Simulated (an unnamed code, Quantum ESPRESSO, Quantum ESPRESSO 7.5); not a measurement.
# STM maps of honeycomb BP, 1 layer

Aim: filled- and empty-state images of honeycomb BP, 1 layer in the Tersoff-Hamann picture.

Method: plane-wave DFT, PBE, GBRV ultrasoft pseudopotentials (geometry and cross-check by the unnamed code with PAW datasets; geometry under PBE), in Quantum ESPRESSO 7.5.

## 1. Starting point

The cell holds 2 atoms: 1 P and 1 B. Its edges and angles: a = 3.210 Å, b = 3.210 Å, c = 16.000 Å, α = 90.0°, β = 90.0°, γ = 120.0°. It derives from BP. Vacuum lies along c.

This sheet is a model structure: its symmetry is held, and its stability is not tested here.

## 2. Geometry from the unnamed code

A relaxation in the unnamed code fixes the structure of this slab for the runs on it.

Input file input.yaml:

```yaml
crystal:
  lattice:
    - [3.21, 0.0, 0.0]
    - [-1.605, 2.7799415461, 0.0]
    - [0.0, 0.0, 16.0]
  atoms:
    - { symbol: P, position: [0.6666666667, 0.3333333333, 0.5] }
    - { symbol: B, position: [0.3333333333, 0.6666666667, 0.5] }
kpoints:
  mp_grid: { grid: [12, 12, 1] }
hamiltonian:
  xc: pbe
scf:
  occupations: { method: fermi_dirac, width: 0.05 }
  convergence: { dr2_threshold: 1.0e-08 }
relax:
  f_tol: 0.02
output:
  write_potential: true
  write_density: true
  volumetric_format: npy
```

The run is started by

```bash
> dft run input.yaml --threads 2 --pin off --max-ram 4096MiB --backend cpu --events-out ev --progress --plain --runs-dir out
```

Numbers of over 12 decimals in the logs are rounded to 6 here.

Log:

```text
Engine: dft, aarch64-unknown-linux-gnu
Pseudopotentials: kind: paw
Pseudopotential: P, paw, valence charge 5, recommended cutoff 420 eV (normal), P.paw
Pseudopotential: B, paw, valence charge 3, recommended cutoff 420 eV (normal), B.paw
Functional definition: PBE
  parameter kappa = 0.804
  parameter beta = 0.066725
  exchange = pbe_x(kappa = kappa, mu = beta*pi^2/3)
  correlation = pbe_c(beta = beta)
Crystal: 2 atoms, lattice volume = 142.778 Å³
Basis set: ecut = 420 eV, 2825 PW (Γ), exchange–correlation on 48×48×216 points (8 copies of the dense FFT grid, shifted against one another)
Bands: 8, of which v1, the nominal top of the filled ones, is band 4 counted from 1 (3 counted from 0)
Symmetry: 12 space group operations
Space group: P-6m2 (ITA 187), of the structure as read, at distance tolerance 5.2e-5 Å
k-points: 19 of 144 (time reversal used)
Non-local potential: P, projectors of the file, l = 0: 2, l = 1: 2, l = 2: 2
Non-local potential: B, projectors of the file, l = 0: 2, l = 1: 2, l = 2: 1
PAW form: soft (Blöchl's): semilocal exchange-correlation on the pseudo side does not see the compensation charge
PAW one-centre angular grid: P, 110 points (default); XC on 64 Gauss nodes
PAW one-centre angular grid: B, 110 points (default); XC on 64 Gauss nodes
Initial density: superposition of atomic densities (neutral atoms: chi_scale 0, normalization atom), corrected by the library's trained network
Initial wavefunctions: pseudopotential atomic-orbital guess
Functional: x = pbe(κ = 0.804, μ = 0.219515), c = pbe(β = 0.066725)
SCF iter   1: F=—  HF=-911.681595 eV  |F-HF|=—  |Δ(HF+E_count)|=         —  Δρ=1.06e-3  dr2=1.75e-3  ethr=1.77e-3  ⟨swp⟩=7.0  Hψ=1552  notcnv=0
preconditioner: auto → none  [insulator: Δε(μ)=0.860 eV  Ē_g=11.233 eV  σ=0.050 eV  W_gap=1.00  n_scr=8 (ndim 8)  ℏωp=8.8 eV  f_vac=0.700  D(μ)=0.00/eV (n_scr^D=0)  ε∞_Penn≈1.6]
SCF iter   2: F=—  HF=-911.683231 eV  |F-HF|=—  |Δ(HF+E_count)|=   1.64e-3  Δρ=3.93e-4  dr2=1.97e-4  ethr=2.19e-5  ⟨swp⟩=2.5  Hψ=472  notcnv=0
SCF iter   3: F=—  HF=-911.683569 eV  |F-HF|=—  |Δ(HF+E_count)|=   3.39e-4  Δρ=1.68e-4  dr2=3.07e-5  ethr=2.46e-6  ⟨swp⟩=2.6  Hψ=278  notcnv=0
SCF iter   4: F=—  HF=-911.683643 eV  |F-HF|=—  |Δ(HF+E_count)|=   7.40e-5  Δρ=2.57e-5  dr2=1.10e-6  ethr=3.84e-7  ⟨swp⟩=2.3  Hψ=281  notcnv=0
SCF iter   5: F=—  HF=-911.683646 eV  |F-HF|=—  |Δ(HF+E_count)|=   2.22e-6  Δρ=9.98e-6  dr2=1.96e-7  ethr=1.37e-8  ⟨swp⟩=2.1  Hψ=237  notcnv=0
SCF iter   6: F=-911.683646 eV  HF=-911.683646 eV  |F-HF|=3.90e-9  |Δ(HF+E_count)|=   2.72e-8  Δρ=1.80e-6  dr2=4.89e-9  ethr=1.25e-10  ⟨swp⟩=8.4  Hψ=1010  notcnv=0
SCF 1 converged in 6 iterations: F = -911.683646 eV  dr2 = 4.89e-9
  greatest PAW one-centre occupation: 0.776 electrons in one spin orbital (limit 2), on the P atom at site 0 (counted from 0), in its partial waves of l = 0
relax step   1: F+E_penalty+E_count = -911.68364562 eV  Δ(F+E_penalty+E_count) = +0.000e0 eV  max|allowed force component| = 1.388e-16 eV/Å  Δτ_max = 0.0000 Å  (6 SCF iters, accepted)
NSCF: frozen V_eff on 19 k-points
the band table was solved once a step of the walk had ended and its energy, with any forces and stress, was formed, with the checks that follow a solve (2103 applications of the Hamiltonian). They found nothing against the state; the energy, forces and stress were not computed again (output.eigenvalues in the input reference)
SCF converged after 6 iterations
Free energy (F): -911.683646 eV
Harris-Foulkes:  -911.683646 eV  (|F-HF|=3.90e-9)
Internal energy: -911.683642 eV  (E = F + TS)
E sigma→0 (E₀):  -911.683644 eV
Entropy (-TS):   -0.000004 eV (-0.002 meV/atom)
Fermi energy:    -2.359731 eV
--- Per-component energies (eV) ---
  E_band       = -70.635740
  E_kinetic    = 118.568087
  E_local      = -1423.469920  (includes V_loc(G=0)·N_el)
  E_nonlocal   = 45.959650
  E_hartree    = 648.294792
  E_xc         = -93.038573
  E_vxc        = -97.955832  (∫ρ·V_xc dr)
  E_paw        = -648.096310  (= ΣΔE_a)
  E_vpaw       = -10.326680  (= ΣTr[D̂ρ^β])
  E_aug_tail   = 0.000000  (compensation charges beyond the density's cutoff)
  E_ewald      = 440.098631
  E_smearing   = -0.000004  (= −TS)
  E_closure    = -0.000000  (closes the sum)
  Σ components = -911.683646   (vs F -911.683646, Δ=0.00e0)
--- Forces (eV/Å), atoms counted from 1 ---
  atom   1  P      0.00000000    -0.00000000     0.00000000
  atom   2  B      0.00000000    -0.00000000     0.00000000
  max |Σ_I F_I| component: 3.15e-16 eV/Å
--- Band table (eV; the first three rows and the last of 19) ---
  k-point 0: bands = ["-16.5037", "-6.9575", "-4.4667", "-4.4667", "0.9437", "1.8510", "1.8510", "2.1539"]
  k-point 1: bands = ["-16.3981", "-6.8427", "-5.0030", "-4.6711", "1.0615", "1.6648", "2.2801", "2.2854"]
  k-point 2: bands = ["-16.0841", "-6.5012", "-6.2659", "-5.1435", "1.1469", "1.5489", "2.6768", "3.1298"]
  k-point 18: bands = ["-13.0689", "-10.7245", "-9.0817", "-2.8063", "-1.9132", "3.5724", "4.4788", "5.6468"]
--- Relaxed structure (1 steps of the walk, 1 accepted, 0 SCFs on fresh bases) ---
  F+E_penalty+E_count = -911.68364562 eV   max|allowed force component| = 1.388e-16 eV/Å
  atoms:
    - { symbol: P, position: [0.666667, 0.333333, 0.5] }
    - { symbol: B, position: [0.333333, 0.666667, 0.5] }
```

Run time: 3.3 s. Hardware: 2 threads of Arm Neoverse N1, shared host; peak memory 0.36 GiB.

The forces vanish from the start, and no atom moves.

This step gave:

```
free energy         : -911.6836 eV
Fermi energy        : -2.360 eV
gap by band count   : 0.8931 eV
symmetry operations : 12
```

## 3. SCF with pw.x

Both faces are alike, so no dipole correction is needed.

Level of this step: plane-wave DFT, PBE, GBRV ultrasoft pseudopotentials (Quantum ESPRESSO 7.5).

Input file scf.in:

```
&control
  prefix = 'scf'
  outdir = './out'
  pseudo_dir = './pseudo'
  calculation = 'scf'
  tprnfor = .true.
/
&system
  ibrav = 0
  nat = 2
  ntyp = 2
  ecutwfc = 40
  ecutrho = 200
  occupations = 'smearing'
  smearing = 'gaussian'
  degauss = 0.01
/
&electrons
  conv_thr = 1e-07
  mixing_beta = 0.4
  electron_maxstep = 120
  mixing_mode = 'local-TF'
/
ATOMIC_SPECIES
  P   30.9738  p_pbe_v1.5.uspp.F.UPF
  B   10.8100  b_pbe_v1.4.uspp.F.UPF
CELL_PARAMETERS angstrom
  3.20999999997226 0.00000000000000 0.00000000000000
  -1.60499999998613 2.77994154612402 0.00000000000000
  0.00000000000000 0.00000000000000 16.00000000000000
ATOMIC_POSITIONS crystal
  P   0.666666666667 0.333333333333 0.500000000000
  B   0.333333333333 0.666666666667 0.500000000000
K_POINTS automatic
  12 12 1 0 0 0
```

The run is started by

```bash
> OMP_NUM_THREADS=1 mpirun -n 2 pw.x -nk 2 -in scf.in > scf.out
```

Log:

```text
Program PWSCF v.7.5 starts
[citation notice left out]

     Parallel version (MPI & OpenMP), running on       2 processor cores
     Number of MPI processes:                 2
     Threads/MPI process:                     1

     MPI processes distributed on     1 nodes
[...]
Current dimensions of program PWSCF are:
     Max number of different atomic species (ntypx) = 10
     Max number of k-points (npk) =  40000
     Max angular momentum in pseudopotentials (lmaxx) =  4
     Message from routine setup:
     using ibrav=0 with symmetry is DISCOURAGED, use correct ibrav instead

     K-points division:     npool     =       2
     Subspace diagonalization in iterative solution of the eigenvalue problem:
     a serial algorithm will be used

     G-vector sticks info
     --------------------
     sticks:   dense  smooth     PW     G-vecs:    dense   smooth      PW
     Sum         511     409    121                46103    32857    5635

     Using Slab Decomposition

     bravais-lattice index     =            0
     lattice parameter (alat)  =       6.0660  a.u.
     unit-cell volume          =     963.5123 (a.u.)^3
     number of atoms/cell      =            2
     number of atomic types    =            2
     number of electrons       =         8.00
     number of Kohn-Sham states=            8
     kinetic-energy cutoff     =      40.0000  Ry
     charge density cutoff     =     200.0000  Ry
     scf convergence threshold =      1.0E-07
     mixing beta               =       0.4000
     number of iterations used =            8  local-TF  mixing
     Exchange-correlation=  SLA  PW   PBX  PBC
                           (   1   4   3   4   0   0   0)

     celldm(1)=   6.066021  celldm(2)=   0.000000  celldm(3)=   0.000000
     celldm(4)=   0.000000  celldm(5)=   0.000000  celldm(6)=   0.000000

     crystal axes: (cart. coord. in units of alat)
               a(1) = (   1.000000   0.000000   0.000000 )
               a(2) = (  -0.500000   0.866025   0.000000 )
               a(3) = (   0.000000   0.000000   4.984424 )

     reciprocal axes: (cart. coord. in units 2 pi/alat)
               b(1) = (  1.000000  0.577350 -0.000000 )
               b(2) = (  0.000000  1.154701  0.000000 )
               b(3) = (  0.000000 -0.000000  0.200625 )

     PseudoPot. # 1 for P  read from file:
     ./pseudo/p_pbe_v1.5.uspp.F.UPF
     Pseudo is Ultrasoft + core correction, Zval =  5.0
     Generated by new atomic code, or converted to UPF format
     Using radial grid of  903 points,  6 beta functions with:
                l(1) =   0
                l(2) =   0
                l(3) =   1
                l(4) =   1
                l(5) =   2
                l(6) =   2
     Q(r) pseudized with  8 coefficients,  rinner =    1.300   1.300   1.300
                                                       1.300   1.300

     PseudoPot. # 2 for B  read from file:
     ./pseudo/b_pbe_v1.4.uspp.F.UPF
     Pseudo is Ultrasoft + core correction, Zval =  3.0
     Generated by new atomic code, or converted to UPF format
     Using radial grid of  781 points,  4 beta functions with:
                l(1) =   0
                l(2) =   0
                l(3) =   1
                l(4) =   1
     Q(r) pseudized with  8 coefficients,  rinner =    1.100   1.100   1.100

     atomic species   valence    mass     pseudopotential
     P                 5.00    30.97380     P ( 1.00)
     B                 3.00    10.81000     B ( 1.00)

     12 Sym. Ops. (no inversion) found

   Cartesian axes

     site n.     atom                  positions (alat units)
         1        P      tau(   1) = (   0.5000000   0.2886751   2.4922118  )
         2        B      tau(   2) = (  -0.0000000   0.5773503   2.4922118  )

     number of k points=    19  Gaussian smearing, width (Ry)=  0.0100
                       cart. coord. in units 2pi/alat
        k(    1) = (   0.0000000   0.0000000   0.0000000), wk =   0.0138889
        k(    2) = (   0.0000000   0.0962250   0.0000000), wk =   0.0833333
        k(    3) = (   0.0000000   0.1924501   0.0000000), wk =   0.0833333
        k(    4) = (   0.0000000   0.2886751   0.0000000), wk =   0.0833333
        k(    5) = (   0.0000000   0.3849002   0.0000000), wk =   0.0833333
        k(    6) = (   0.0000000   0.4811252   0.0000000), wk =   0.0833333
        k(    7) = (   0.0000000  -0.5773503   0.0000000), wk =   0.0416667
        k(    8) = (   0.0833333   0.1443376   0.0000000), wk =   0.0833333
        k(    9) = (   0.0833333   0.2405626   0.0000000), wk =   0.1666667
        k(   10) = (   0.0833333   0.3367877   0.0000000), wk =   0.1666667
[...]
k(   19) = (   0.3333333   0.5773503   0.0000000), wk =   0.0277778

     Dense  grid:    46103 G-vectors     FFT dimensions: (  27,  27, 144)

     Smooth grid:    32857 G-vectors     FFT dimensions: (  25,  25, 125)

     Initial potential from superposition of free atoms

     starting charge       7.9996, renormalised to       8.0000

     negative rho (up, down):  4.814E-05 0.000E+00
     Starting wfcs are    8 randomized atomic wfcs

     Self-consistent Calculation

     iteration #  1     ecut=    40.00 Ry     beta= 0.40
     Davidson diagonalization with overlap
     ethr =  1.00E-02,  avg # of iterations =  5.4

     negative rho (up, down):  6.264E-08 0.000E+00

     total energy              =     -21.93519301 Ry
     estimated scf accuracy    <       0.18449518 Ry

     iteration #  2     ecut=    40.00 Ry     beta= 0.40
[...]
total energy              =     -21.91737446 Ry
     estimated scf accuracy    <       0.06986132 Ry

     iteration #  3     ecut=    40.00 Ry     beta= 0.40
[...]
total energy              =     -21.91794900 Ry
     estimated scf accuracy    <       0.01391040 Ry

     iteration #  4     ecut=    40.00 Ry     beta= 0.40
[...]
total energy              =     -21.91727884 Ry
     estimated scf accuracy    <       0.00333570 Ry

     iteration #  5     ecut=    40.00 Ry     beta= 0.40
[...]
total energy              =     -21.91728696 Ry
     estimated scf accuracy    <       0.00297446 Ry

     iteration #  6     ecut=    40.00 Ry     beta= 0.40
[...]
negative rho (up, down):  1.620E-04 0.000E+00

[...]
total energy              =     -21.91751839 Ry
     estimated scf accuracy    <       0.00068923 Ry

     iteration #  7     ecut=    40.00 Ry     beta= 0.40
[...]
negative rho (up, down):  3.793E-03 0.000E+00

[...]
total energy              =     -21.91721561 Ry
     estimated scf accuracy    <       0.00111401 Ry

     iteration #  8     ecut=    40.00 Ry     beta= 0.40
[...]
negative rho (up, down):  1.731E-03 0.000E+00

[...]
total energy              =     -21.91748316 Ry
     estimated scf accuracy    <       0.00030174 Ry

     iteration #  9     ecut=    40.00 Ry     beta= 0.40
[...]
negative rho (up, down):  7.558E-04 0.000E+00

[...]
total energy              =     -21.91752725 Ry
     estimated scf accuracy    <       0.00001041 Ry

     iteration # 10     ecut=    40.00 Ry     beta= 0.40
[...]
c_bands:  1 eigenvalues not converged
[...]
negative rho (up, down):  2.144E-04 0.000E+00

[...]
total energy              =     -21.91753903 Ry
     estimated scf accuracy    <       0.00000250 Ry

     iteration # 11     ecut=    40.00 Ry     beta= 0.40
[...]
negative rho (up, down):  1.267E-04 0.000E+00

[...]
total energy              =     -21.91753961 Ry
     estimated scf accuracy    <       0.00000192 Ry

     iteration # 12     ecut=    40.00 Ry     beta= 0.40
[...]
negative rho (up, down):  1.264E-04 0.000E+00

[...]
End of self-consistent calculation

          k = 0.0000 0.0000 0.0000 (  4057 PWs)   bands (ev):

   -16.5134  -6.9641  -4.4866  -4.4866   0.9328   1.8406   1.8406   2.1200

          k = 0.0000 0.0962 0.0000 (  4083 PWs)   bands (ev):

   -16.4078  -6.8493  -5.0212  -4.6907   1.0507   1.6532   2.2517   2.5092

          k = 0.0000 0.1925 0.0000 (  4091 PWs)   bands (ev):

   -16.0939  -6.5078  -6.2813  -5.1624   1.1392   1.5359   2.6439   2.9207

          k = 0.0000 0.2887 0.0000 (  4101 PWs)   bands (ev):

   -15.5824  -7.7899  -5.9498  -5.6790   0.7300   2.1338   2.3144   3.3184

          k = 0.0000 0.3849 0.0000 (  4132 PWs)   bands (ev):

   -14.9027  -9.2782  -6.1057  -5.2035   0.3589   0.7237   3.0145   4.5206

          k = 0.0000 0.4811 0.0000 (  4124 PWs)   bands (ev):

   -14.1517 -10.5439  -6.3793  -4.3644  -0.6581   0.1179   4.1080   5.3754

[...]
the Fermi energy is    -2.3647 ev

!    total energy              =     -21.91753999 Ry
     estimated scf accuracy    <          3.6E-09 Ry
     smearing contrib. (-TS)   =      -0.00000000 Ry
     internal energy E=F+TS    =     -21.91753999 Ry

     The total energy is F=E-TS. E is the sum of the following terms:
     one-electron contribution =     -93.08925607 Ry
     hartree contribution      =      47.68520264 Ry
     xc contribution           =      -8.86013930 Ry
     ewald contribution        =      32.34665274 Ry

     convergence has been achieved in  12 iterations

     negative rho (up, down):  1.264E-04 0.000E+00

     Forces acting on atoms (cartesian axes, Ry/au):

     atom    1 type  1   force =    -0.00000000   -0.00000000    0.00000000
     atom    2 type  2   force =     0.00000000    0.00000000    0.00000000

     Total force =     0.000000     Total SCF correction =     0.000000

[...]
=------------------------------------------------------------------------------=
   JOB DONE.
=------------------------------------------------------------------------------=
```

Numbers from this step:

| Item | Value |
| --- | --- |
| free energy | -298.2033 eV |
| Fermi energy | -2.365 eV |

## 4. Potential by pp.x

The electrostatic potential (plot_num = 11) is written and averaged over planes.

Input file pot.in:

```
&inputpp
  prefix = 'scf'
  outdir = './out'
  filplot = 'pot.dat'
  plot_num = 11
/
```

The run is started by

```bash
> OMP_NUM_THREADS=1 mpirun -n 2 pp.x -in pot.in > pot.out
```

Log:

```text
[banner, memory and clock lines left out]
Program POST-PROC v.7.5 starts

          URL

     ./out/scf.save/

     IMPORTANT: XC functional enforced from input :
     Exchange-correlation= PBE
                           (   1   4   3   4   0   0   0)
     Any further DFT definition will be discarded
     Please, verify this is what you really want

     negative rho (up, down):  1.264E-04 0.000E+00

     Calling punch_plot, plot_num =  11
     Writing data to file  pot.dat
     Message from routine chdens:
     namelist plot not found or invalid, exiting
```

Read from the output:

- slope of the potential above: 2.34e-5 eV/Å
- upper vacuum line continued to the top atoms, over the Fermi level: 4.669 eV
- slope of the potential below: -1.85e-5 eV/Å
- lower vacuum line continued to the bottom atoms, over the Fermi level: 4.669 eV
- vacuum level at the upper face over a Fermi level inside the gap: 4.669 eV
- vacuum level at the lower face over a Fermi level inside the gap: 4.669 eV

Electrostatic potential energy of an electron; zero at the Fermi level, which the smearing puts inside the gap. The potential energy, planar mean by z:

```tsv
z (Å)	potential energy, planar mean (eV)
0.0	4.67
0.5	4.67
1.0	4.67
1.5	4.67
2.0	4.67
2.5	4.67
3.0	4.67
3.5	4.67
4.0	4.67
4.5	4.67
5.0	4.66
5.5	4.63
6.0	4.49
6.5	3.84
7.0	1.09
7.5	-9.78
8.0	-22.3
8.5	-9.78
9.0	1.09
9.5	3.84
10.0	4.49
10.5	4.63
11.0	4.66
11.5	4.67
12.0	4.67
12.5	4.67
13.0	4.67
13.5	4.67
14.0	4.67
14.5	4.67
15.0	4.67
15.5	4.67
```

The vacuum is flat to 0.1 meV/Å, so its level is well defined. Inside the slab the curve depends on the local part of the pseudopotentials; only the vacuum level has a meaning of its own.

[end of part 1 of 3]

[Logs are printed without paths, hosts, clocks, repeated set-up lines and the standing remarks that a program may print on its own settings, such as how far it seeks lower states.]

[Hosts, paths, dates, database ids (printed as entryN), source tags and the programs' standing remarks are cut or masked in the printed files.]

[Maps of the electrostatic potential energy from the unnamed code leave out the sawtooth potential of an applied field or a dipole correction, so their vacuum need not be flat; planar profiles and work functions include it.]
